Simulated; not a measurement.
## How cost and error scale: generalised stacking fault on (111) (glide set) of a Ge-Si solid solution (72 atoms) repeated

Wanted: cost and convergence against size for generalised stacking fault on (111) (glide set) of a Ge-Si solid solution (72 atoms).

Calculated with an electronic-structure code; Kohn-Sham DFT, revPBE, PAW (set soft_2), plane waves.

**1. Set-up**

The cell holds 72 atoms: 51 Ge and 21 Si. Cell: a = 6.849 Å, b = 11.862 Å, c = 19.778 Å, α = 90.0°, β = 81.7°, γ = 90.0°. It derives from Ge and Si. Diamond-structure Ge lattice (a = 5.5919 Å, the value set for the mixture), cell with z along [111], 1 x 3 x 2 periods; the third cell vector is tilted by 0.417 of 1/2[11-2] and lengthened by 0.2 Å, so the cell holds one fault (glide set); displaced by a Gaussian of 0.01 Å; 21 of 72 Ge sites given to Si at random (lattice constant by Vegard's rule between Ge and Si).

What the set-up can't give: The host structure and its lattice constant were typed by rule, without a check against the phase diagram.

**2. Plane waves, typed cell on a dense mesh**

The typed cell on a k-mesh is the yardstick: it samples like Γ on the cell repeated as often as the mesh has points along each axis. Its own convergence isn't tested.

Contents of input.yaml:

```yaml
crystal:
  lattice:
    - [6.84865, 0.0, 0.0]
    - [0.0, 11.86221, 0.0]
    - [2.85363, 0.0, 19.57091]
  atoms:
    - { symbol: Ge, position: [0.4898, 0.16762, 0.0209] }
    - { symbol: Ge, position: [0.43786, 0.16677, 0.14499] }
    - { symbol: Ge, position: [0.75522, 0.16683, 0.18546] }
    - { symbol: Si, position: [0.70302, 0.16645, 0.30862] }
    - { symbol: Si, position: [0.99204, 0.00021, 0.02095] }
    - { symbol: Ge, position: [0.93993, 0.99899, 0.14373] }
    - { symbol: Si, position: [0.25388, 0.9999, 0.18511] }
    - { symbol: Ge, position: [0.20161, 0.00087, 0.31042] }
    - { symbol: Ge, position: [0.52039, 0.00085, 0.35052] }
    - { symbol: Si, position: [0.46812, 0.00022, 0.47445] }
    - { symbol: Si, position: [0.49166, 0.50021, 0.02067] }
    - { symbol: Si, position: [0.44271, 0.49971, 0.14401] }
    - { symbol: Ge, position: [0.75461, 0.50021, 0.18627] }
    - { symbol: Ge, position: [0.70343, 0.49976, 0.30857] }
    - { symbol: Si, position: [0.99164, 0.3347, 0.02084] }
    - { symbol: Ge, position: [0.93873, 0.33449, 0.14516] }
    - { symbol: Ge, position: [0.25566, 0.33224, 0.186] }
    - { symbol: Si, position: [0.20339, 0.33256, 0.30957] }
    - { symbol: Ge, position: [0.52061, 0.33365, 0.35017] }
    - { symbol: Si, position: [0.46782, 0.33388, 0.47416] }
    - { symbol: Ge, position: [0.0183, 0.16623, 0.35066] }
    - { symbol: Ge, position: [0.96724, 0.16713, 0.47498] }
    - { symbol: Si, position: [0.28492, 0.1674, 0.51569] }
    - { symbol: Si, position: [0.23629, 0.16727, 0.63986] }
    - { symbol: Ge, position: [0.54966, 0.16585, 0.68014] }
    - { symbol: Si, position: [0.49848, 0.16518, 0.80394] }
    - { symbol: Ge, position: [0.78428, 0.00054, 0.51573] }
    - { symbol: Ge, position: [0.73065, 0.0006, 0.63968] }
    - { symbol: Si, position: [0.04782, 0.99973, 0.68087] }
    - { symbol: Ge, position: [0.99919, 0.99954, 0.80449] }
    - { symbol: Ge, position: [0.31394, 0.00194, 0.84568] }
    - { symbol: Si, position: [0.2633, 0.99883, 0.96892] }
    - { symbol: Ge, position: [0.49112, 0.83278, 0.0208] }
    - { symbol: Si, position: [0.44104, 0.83254, 0.14464] }
    - { symbol: Ge, position: [0.75531, 0.83283, 0.18601] }
    - { symbol: Ge, position: [0.70674, 0.83216, 0.30854] }
    - { symbol: Ge, position: [0.99464, 0.66635, 0.02112] }
    - { symbol: Ge, position: [0.94037, 0.66772, 0.14416] }
    - { symbol: Ge, position: [0.25507, 0.6677, 0.18586] }
    - { symbol: Ge, position: [0.20581, 0.66774, 0.30956] }
    - { symbol: Ge, position: [0.52039, 0.66586, 0.35072] }
    - { symbol: Ge, position: [0.4712, 0.66727, 0.47475] }
    - { symbol: Ge, position: [0.01793, 0.50185, 0.35025] }
    - { symbol: Ge, position: [0.9661, 0.49947, 0.47455] }
    - { symbol: Ge, position: [0.28706, 0.50011, 0.51615] }
    - { symbol: Ge, position: [0.23074, 0.50034, 0.63859] }
    - { symbol: Ge, position: [0.55008, 0.49929, 0.68116] }
    - { symbol: Ge, position: [0.4978, 0.50134, 0.80385] }
    - { symbol: Si, position: [0.78516, 0.33334, 0.51632] }
    - { symbol: Si, position: [0.7339, 0.33322, 0.63928] }
    - { symbol: Ge, position: [0.04992, 0.33457, 0.67984] }
    - { symbol: Ge, position: [0.9956, 0.33329, 0.80468] }
    - { symbol: Ge, position: [0.31507, 0.33334, 0.84557] }
    - { symbol: Ge, position: [0.26157, 0.3334, 0.96947] }
    - { symbol: Ge, position: [0.8139, 0.16743, 0.8461] }
    - { symbol: Ge, position: [0.7647, 0.16669, 0.96899] }
    - { symbol: Ge, position: [0.01973, 0.83276, 0.34939] }
    - { symbol: Ge, position: [0.96741, 0.83322, 0.47452] }
    - { symbol: Ge, position: [0.28355, 0.83287, 0.51494] }
    - { symbol: Ge, position: [0.23151, 0.83405, 0.63959] }
    - { symbol: Ge, position: [0.55131, 0.83473, 0.68029] }
    - { symbol: Ge, position: [0.49847, 0.83299, 0.80497] }
    - { symbol: Ge, position: [0.78415, 0.66637, 0.51505] }
    - { symbol: Ge, position: [0.73328, 0.66774, 0.63969] }
    - { symbol: Ge, position: [0.04958, 0.66596, 0.68025] }
    - { symbol: Ge, position: [0.99889, 0.66689, 0.80435] }
    - { symbol: Ge, position: [0.31429, 0.66607, 0.84572] }
    - { symbol: Si, position: [0.26363, 0.66567, 0.96911] }
    - { symbol: Si, position: [0.81266, 0.4992, 0.8467] }
    - { symbol: Si, position: [0.76456, 0.50099, 0.96973] }
    - { symbol: Ge, position: [0.81524, 0.83368, 0.84522] }
    - { symbol: Si, position: [0.76213, 0.83374, 0.969] }
kpoints:
  mp_grid: { grid: [5, 3, 2] }
hamiltonian:
  xc: revpbe
scf:
  occupations: { method: fermi_dirac, width: 0.05 }
output:
  forces: true
  stress: true
  populations: intrinsic
  dos:
    method: { smearing: { sigma: 0.15 } }
    de: 0.1
    projected: { site_lists: { Ge: [Ge], Si: [Si] } }
  eigenvalues: true
```

Started as:

```console
dft run input.yaml --threads 4 --pin off --max-ram 15872MiB --backend cpu --events-out ev --progress --plain --runs-dir out
```

Numbers of over 12 decimals in the logs are rounded to 6 here.

What it wrote:

```text
Engine: dft, aarch64-unknown-linux-gnu
Pseudopotentials: kind: paw
Pseudopotential: Ge, paw, valence charge 14, recommended cutoff 420 eV (normal), Ge.paw
Pseudopotential: Si, paw, valence charge 4, recommended cutoff 420 eV (normal), Si.paw
[... 5 lines on functional and potentials left out ...]
Crystal: 72 atoms, lattice volume = 1589.943 Å³
Basis set: ecut = 420 eV, 31105 PW (Γ), exchange–correlation on 96×160×270 points (8 copies of the dense FFT grid, shifted against one another)
Bands: 479, of which v1, the nominal top of the filled ones, is band 399 counted from 1 (398 counted from 0)
Symmetry: 1 space group operations
Space group: P1 (ITA 1), of the structure as read, at distance tolerance 1.2e-4 Å
k-points: 16 of 30 (time reversal used)
[... 7 lines on functional and potentials left out ...]
Initial density: superposition of atomic densities (neutral atoms: chi_scale 0, normalization atom), corrected by the library's trained network
Initial wavefunctions: pseudopotential atomic-orbital guess
Functional: x = revpbe(κ = 1.245, μ = 0.219515), c = pbe(β = 0.066725)
SCF iter   1: F=—  HF=-232636.365450 eV  |F-HF|=—  |Δ(HF+E_count)|=         —  Δρ=2.14e-3  dr2=6.90e-1  ethr=1.77e-3  ⟨swp⟩=5.5  Hψ=27247  notcnv=0  defer=419
preconditioner: auto → LDOS  [metal: Δε(μ)=0.017 eV  Ē_g=20.429 eV  σ=0.050 eV  W_gap=0.08  n_scr=382 (ndim 8)  ℏωp=26.3 eV  f_vac=0.026  D(μ)=6.21/eV (n_scr^D=14)  β→1.0]
SCF iter   2: F=—  HF=-232636.588940 eV  |F-HF|=—  |Δ(HF+E_count)|=   2.23e-1  Δρ=2.76e-3  dr2=4.43e0  ethr=8.65e-5  ⟨swp⟩=3.9  Hψ=15806  notcnv=0  defer=851
SCF iter   3: F=—  HF=-232636.304571 eV  |F-HF|=—  |Δ(HF+E_count)|=   2.84e-1  Δρ=7.39e-4  dr2=1.25e-1  ethr=8.65e-5  ⟨swp⟩=3.8  Hψ=13548  notcnv=0  defer=775
SCF iter   4: F=—  HF=-232636.295181 eV  |F-HF|=—  |Δ(HF+E_count)|=   9.39e-3  Δρ=3.47e-4  dr2=2.49e-2  ethr=1.56e-5  ⟨swp⟩=1.9  Hψ=8313  notcnv=0  defer=769
SCF iter   5: F=—  HF=-232636.292717 eV  |F-HF|=—  |Δ(HF+E_count)|=   2.46e-3  Δρ=1.65e-4  dr2=8.25e-3  ethr=3.12e-6  ⟨swp⟩=2.0  Hψ=8273  notcnv=0  defer=769
SCF iter   6: F=—  HF=-232636.291868 eV  |F-HF|=—  |Δ(HF+E_count)|=   8.49e-4  Δρ=6.26e-5  dr2=4.43e-4  ethr=1.03e-6  ⟨swp⟩=2.0  Hψ=8148  notcnv=0  defer=769
SCF iter   7: F=—  HF=-232636.291846 eV  |F-HF|=—  |Δ(HF+E_count)|=   2.17e-5  Δρ=2.48e-5  dr2=8.97e-5  ethr=5.56e-8  ⟨swp⟩=2.1  Hψ=8324  notcnv=0  defer=769
SCF iter   8: F=—  HF=-232636.292006 eV  |F-HF|=—  |Δ(HF+E_count)|=   1.60e-4  Δρ=1.10e-5  dr2=1.30e-5  ethr=1.12e-8  ⟨swp⟩=2.0  Hψ=8593  notcnv=0  defer=775
SCF iter   9: F=—  HF=-232636.292006 eV  |F-HF|=—  |Δ(HF+E_count)|=   1.80e-7  Δρ=4.92e-6  dr2=7.31e-7  ethr=1.63e-9  ⟨swp⟩=2.0  Hψ=8184  notcnv=0  defer=775
SCF iter  10: F=—  HF=-232636.292007 eV  |F-HF|=—  |Δ(HF+E_count)|=   5.58e-7  Δρ=2.22e-6  dr2=1.73e-7  ethr=9.17e-11  ⟨swp⟩=2.1  Hψ=9227  notcnv=0  defer=775
SCF iter  11: F=—  HF=-232636.292007 eV  |F-HF|=—  |Δ(HF+E_count)|=   1.30e-7  Δρ=1.18e-6  dr2=1.07e-7  ethr=1.25e-11  ⟨swp⟩=10.8  Hψ=35077  notcnv=0
SCF iter  12: F=-232636.292007 eV  HF=-232636.292007 eV  |F-HF|=5.53e-10  |Δ(HF+E_count)|=   1.71e-8  Δρ=4.04e-7  dr2=5.53e-9  ethr=1.25e-11  ⟨swp⟩=3.4  Hψ=16424  notcnv=0
SCF 1 converged in 12 iterations: F = -232636.292007 eV  dr2 = 5.53e-9
  greatest PAW one-centre occupation: 0.998 electrons in one spin orbital (limit 2), on the Ge atom at site 0 (counted from 0), in its partial waves of l = 2
SCF converged after 12 iterations
Free energy (F): -232636.292007 eV
Harris-Foulkes:  -232636.292007 eV  (|F-HF|=5.53e-10)
Internal energy: -232636.235586 eV  (E = F + TS)
E sigma→0 (E₀):  -232636.263796 eV
Entropy (-TS):   -0.056421 eV (-0.784 meV/atom)
Fermi energy:    8.342578 eV
--- Per-component energies (eV) ---
  E_band       = -7807.147870
  E_kinetic    = 6533.408828
  E_local      = -146268.716475  (includes V_loc(G=0)·N_el)
  E_nonlocal   = 21880.813056
  E_hartree    = 65141.361638
  E_xc         = -5019.183840
  E_vxc        = -4272.415171  (∫ρ·V_xc dr)
  E_paw        = -114029.095343  (= ΣΔE_a)
  E_vpaw       = -15962.981750  (= ΣTr[D̂ρ^β])
  E_aug_tail   = 0.015982  (compensation charges beyond the density's cutoff)
  E_ewald      = -60867.783219
  E_core_change = -7.056212  (= ΣΔE_core)
  E_smearing   = -0.056421  (= −TS)
  E_closure    = 0.000000  (closes the sum)
  Σ components = -232636.292007   (vs F -232636.292007, Δ=0.00e0)
--- Forces (eV/Å), atoms counted from 1 ---
  atom   1  Ge    -8.09870831    -0.12867573     2.40263027
  atom   2  Ge    -0.18061087    -0.52386281    -0.02430609
  atom   3  Ge     0.05989207    -0.08252291     0.34546901
  atom   4  Si     0.04791330     0.07013393     0.09524510
  atom   5  Si    -6.56641278    -0.11450304     1.46068811
  atom   6  Ge     0.34954462     0.10812558    -0.23590966
  atom   7  Si     0.37965353    -0.43203504     0.03978614
  atom   8  Ge     0.13848178    -0.14112735    -0.80746917
  atom   9  Ge     0.25074534     0.16313075     0.27878896
  atom  10  Si    -0.21185433     0.37898951     0.11859929
  atom  11  Si    -6.55358393     0.12351674     2.01698871
  atom  12  Si    -0.29571937     0.04875333    -0.39918782
  atom  13  Ge    -0.31969242     0.16771953    -0.46211154
  atom  14  Ge    -0.02442923     0.04315143     0.19733132
[...]
atom  71  Ge    -0.02701904    -0.07066326     0.61333178
  atom  72  Si     7.77244158     0.17123041    -2.30026834
  max |Σ_I F_I| component: 7.14e-5 eV/Å
--- Stress (GPa, compression-positive) ---
        9.054577      -0.016129      -4.596235
       -0.016129       2.937643       0.019167
       -4.596235       0.019167       5.129258
  P = ⅓ Tr σ = 5.7072 GPa (57.072 kbar)
--- Band table (eV; the first three rows and the last of 16) ---
  k-point 0: bands = ["-17.2339", "-16.9261", "-16.9250", "-16.9228", [... 463 levels ...], "11.8077", "12.1039", "12.1802", "12.2021", "12.2290", "12.2464", "12.2549", "12.3040", "12.3237", "12.4427", "12.4907", "12.5009"]
[...]
--- intrinsic populations: 72 sites ---
  site symbol       q [e]
     0     Ge     14.0189
     1     Ge     14.0046
     2     Ge     14.0061
[...]
71     Si      3.9609
  spilling = -0.000000 (of n_electrons = 798.000000)
```

Wall time 25 min (4 threads of Arm Neoverse V1, shared host); peak memory 9 GiB; 1.6 h of CPU time.

The program notes that it cut back its work space to fit the memory limit.

The run gave:

| Property | Result |
| --- | --- |
| free energy | -232636.2920 eV |
| free energy per atom | -3231.0596 eV/atom |
| SCF cycles | 12 |
| pressure | 5.707 GPa |
| r.m.s. force component | 1.852 eV/Å |
| longest force | 8.468 eV/Å |
| Fermi energy | 8.343 eV |
| levels partly filled by over 2 per cent | 19 |

The r.m.s. force component of 1.9 eV/Å sets the scale for the differences below.

**3. Plane waves, 72 atoms**

The typed cell is solved at Γ alone, the coarsest sampling of the series.

input.yaml, the sections that differ from step 2:

```yaml
kpoints:
  mp_grid: { grid: [1, 1, 1] }
output:
  forces: true
# crystal, hamiltonian, scf: as in step 2
```

What it wrote:

```text
[...]
Crystal: 72 atoms, lattice volume = 1589.943 Å³
Basis set: ecut = 420 eV, 31105 PW (Γ), exchange–correlation on 96×160×270 points (8 copies of the dense FFT grid, shifted against one another)
Bands: 471, of which v1, the nominal top of the filled ones, is band 399 counted from 1 (398 counted from 0)
Symmetry: 1 space group operations
[...]
k-points: 1
[...]
SCF iter   1: F=—  HF=-232631.566358 eV  |F-HF|=—  |Δ(HF+E_count)|=         —  Δρ=3.67e-3  dr2=1.05e0  ethr=1.77e-3  ⟨swp⟩=6.0  Hψ=1711  notcnv=0
[...]
SCF iter   3: F=—  HF=-232631.442375 eV  |F-HF|=—  |Δ(HF+E_count)|=   8.33e-2  Δρ=5.52e-4  dr2=2.08e-2  ethr=1.10e-4  ⟨swp⟩=2.0  Hψ=527  notcnv=0  defer=34
automatic band count: iteration 3 solves 466 bands in place of 471: the levels show a gap, and the empty bands left out lie too high to hold charge; the band table lists the bands solved (type scf.n_extra_bands for more)
SCF iter   4: F=—  HF=-232631.441656 eV  |F-HF|=—  |Δ(HF+E_count)|=   7.19e-4  Δρ=2.51e-4  dr2=3.78e-3  ethr=2.61e-6  ⟨swp⟩=2.0  Hψ=814  notcnv=0  defer=30
[...]
SCF iter   9: F=-232631.441782 eV  HF=-232631.441782 eV  |F-HF|=3.02e-8  |Δ(HF+E_count)|=   2.18e-7  Δρ=1.19e-6  dr2=6.79e-8  ethr=1.25e-11  ⟨swp⟩=2.0  Hψ=1459  notcnv=0
SCF 1 converged in 9 iterations: F = -232631.441782 eV  dr2 = 6.79e-8
[...]
SCF converged after 9 iterations
Free energy (F): -232631.441782 eV
[...]
Internal energy: -232631.329104 eV  (E = F + TS)
E sigma→0 (E₀):  -232631.385443 eV
Entropy (-TS):   -0.112677 eV (-1.565 meV/atom)
Fermi energy:    8.533351 eV
[...]
Σ components = -232631.441782   (vs F -232631.441782, Δ=0.00e0)
--- Forces (eV/Å), atoms counted from 1 ---
  atom   1  Ge    -7.56594135    -0.12317136     2.82589358
  atom   2  Ge     0.15748585    -0.57114518     0.02707734
  atom   3  Ge    -0.32360070    -0.10041632     0.31021389
  atom   4  Si     0.38172696     0.11588443     0.07684611
[...]
atom  72  Si     7.33849258     0.15107850    -2.74753299
  max |Σ_I F_I| component: 1.69e-5 eV/Å
```

Elapsed: 25 s, on 4 threads; peak memory 2.2 GiB.

The energy lies 67.4 meV/atom above the dense-mesh reference.

**4. Support functions, 72 atoms**

The typed cell is solved at Γ alone, now in support functions.

This step: Kohn-Sham DFT, revPBE, PAW (set soft_2), localised support functions (medium).

Edit input.yaml of step 3 so:

```diff
@@ -13,2 +13,5 @@
   occupations: { method: fermi_dirac, width: 0.05 }
+  eigensolver: { kind: { support_functions: { accuracy: medium } } }
+  mixing: { beta: 0.4 }
+  max_iter: 150
 output:
```

What it wrote:

```text
Warning: scf.eigensolver.kind.support_functions: disabling space-group detection — the functions' gradient is summed over unrotated k-points, so no spatial operation reduces the k-mesh or symmetrises the density; time reversal is kept, so that k and −k are solved as one point where they differ and the mesh holds both, and exact exchange and, on two spinor components, a DFT+U term hold to it where the run has them: [...]
settings of this run that can trade accuracy for cost: scf.eigensolver.kind.support_functions [...]
[...]
Crystal: 72 atoms, lattice volume = 1589.943 Å³
Basis set: ecut = 420 eV, 31105 PW (Γ), exchange–correlation on 96×160×270 points (8 copies of the dense FFT grid, shifted against one another)
Bands: 479, of which v1, the nominal top of the filled ones, is band 399 counted from 1 (398 counted from 0)
Symmetry: 1 space group operations
k-points: 1
[...]
SCF iter   1: F=—  HF=-232617.230203 eV  |F-HF|=—  |Δ(HF+E_count)|=         —  Δρ=3.39e-2  dr2=2.04e1  ethr=1.00e-1
[...]
SCF iter  12: F=—  HF=-232631.513555 eV  |F-HF|=—  |Δ(HF+E_count)|=   2.49e-4  Δρ=8.23e-6  dr2=1.59e-6  ethr=9.57e-10  κ⁻¹=4.5e-6(r=7)
SCF iter  13: F=-232631.513754 eV  HF=-232631.513754 eV  |F-HF|=2.58e-8  |Δ(HF+E_count)|=   1.99e-4  Δρ=5.49e-6  dr2=3.65e-7  ethr=1.99e-10
SCF 1 converged in 13 iterations: F = -232631.516439 eV  dr2 = 3.65e-7
[...]
SCF converged after 13 iterations
Stability not checked: this state was not tested for a lower state beside it, because the mixer in use, unlike msr1, does not test its closes by its own steps (another_mixer; see scf.mixing.algorithm and scf.lower_state_search)
Free energy (F): -232631.516439 eV
[...]
Internal energy: -232631.403800 eV  (E = F + TS)
E sigma→0 (E₀):  -232631.460120 eV
Entropy (-TS):   -0.112639 eV (-1.564 meV/atom)
Fermi energy:    8.533273 eV
[...]
Σ components = -232631.516439   (vs F -232631.516439, Δ=0.00e0)
--- Forces (eV/Å), atoms counted from 1 ---
  atom   1  Ge    -7.56106730    -0.12319743     2.82295703
  atom   2  Ge     0.15759597    -0.57111796     0.02705753
  atom   3  Ge    -0.32384020    -0.10043891     0.31047264
  atom   4  Si     0.38177733     0.11593373     0.07694897
[...]
atom  72  Si     7.33813414     0.15112225    -2.74736560
  max |Σ_I F_I| component: 4.87e-3 eV/Å
--- Band table (eV) ---
[...]
guard bands above this table: 69 of the run's 479 bands (output.publish_guard_bands: true publishes all)
[...]
```

Elapsed: 2.2 min, on 4 threads; peak memory 3.4 GiB; 8.3 min of CPU time.

The program notes that the band table was not solved further than the SCF left it and it switched symmetry off.

The energy lies 66.3 meV/atom above the dense-mesh reference, and 1.0 meV/atom below plane waves of the same size, an offset between the two bases that leaves the sampling error alike.

**5. Plane waves, 144 atoms**

The cell is repeated and solved at Γ in plane waves, whose cost grows towards the cube of the size.

This step: Kohn-Sham DFT, revPBE, PAW (set soft_2), plane waves.

input.yaml, the sections that differ from step 4:

```yaml
crystal:
  lattice:
    - [6.84865, 0.0, 0.0]
    - [0.0, 11.86221, 0.0]
    - [2.85363, 0.0, 19.57091]
  atoms:
    [... the 72 atom lines of step 2 ...]
  supercell: [2, 1, 1]
scf:
  occupations: { method: fermi_dirac, width: 0.05 }
# kpoints, hamiltonian, output: as in step 4
```

Elapsed: 2.2 min, on 4 threads; peak memory 6.2 GiB; 8.4 min of CPU time.

The program repeats the typed cell 2×1×1 times, 144 atoms in all; totals in the log are those of the whole repeated cell, and force differences are taken after averaging over the copies of each atom.

It converged in 9 SCF cycles; the log is left out.

The energy lies 56.7 meV/atom above the dense-mesh reference.

(Continued in part 2 of 2.)

[Logs are printed without paths, hosts, clocks, repeated set-up lines and the standing remarks that a program may print on its own settings, such as how far it seeks lower states.]

[Hosts, paths, dates, database ids (printed as entryN), source tags and the programs' standing remarks are cut or masked in the printed files.]
